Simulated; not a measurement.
Rows from a G0W0 calculation on ScAlN2 (wurtzite [0001] superlattice) (G0W0 on PBEsol, plane waves, PAW; PAW set soft_1; 6×6×2 mesh, 384 empty bands, screening to 110 eV, PAW set soft_1 files), in eV. Spin-orbit coupling is left out.

| row | k | band | start | Σx | Σc at the solution | Vxc |
| --- | --- | --- | --- | --- | --- | --- |
| A | (0.000, -0.500, -0.500) | c2 | 11.585 | -9.084 | -5.060 | -15.125 |
| B | (0.000, -0.500, -0.500) | c1 | 10.793 | -8.310 | -4.862 | -14.058 |
| C | (0.000, -0.500, -0.500) | c3 | 11.780 | -8.985 | -5.060 | -15.104 |
| D | (0.000, -0.500, -0.500) | v1 | 7.740 | -21.607 | 3.199 | -18.086 |
| E | (0.000, -0.500, -0.500) | v2 | 7.474 | -21.046 | 3.293 | -17.228 |
| F | (0.000, -0.500, -0.500) | v3 | 7.334 | -21.261 | 3.145 | -17.844 |

Work out each quasiparticle level and how far it moved.

The quasiparticle equation reads E = start + Σx + Σc(E) − Vxc.

| row | E (eV) | shift (eV) |
| --- | --- | --- |
| A | 12.566 | +0.981 |
| B | 11.680 | +0.886 |
| C | 12.839 | +1.059 |
| D | 7.417 | −0.323 |
| E | 6.950 | −0.524 |
| F | 7.062 | −0.272 |

The gap over the computed points goes from 2.83 eV to 4.26 eV.

Limits: not at the basis limit.

Run time: 13 min on 8 threads of Arm Neoverse N1, shared host (G0W0, PBEsol, ScAlN2, 12 atoms, k-mesh 6×6×2, cutoff 420 eV, 384 empty bands, screening cutoff 110 eV, contour deformation).

[Runs of the session that timed out or met a known fault of the program may be left out.]

[Cells called generated may have been cut or substituted from an entry of the Crystallography Open Database or the Materials Project.]

[Hosts, paths, dates, database ids (printed as entryN), source tags and the programs' standing remarks are cut or masked in the printed files.]
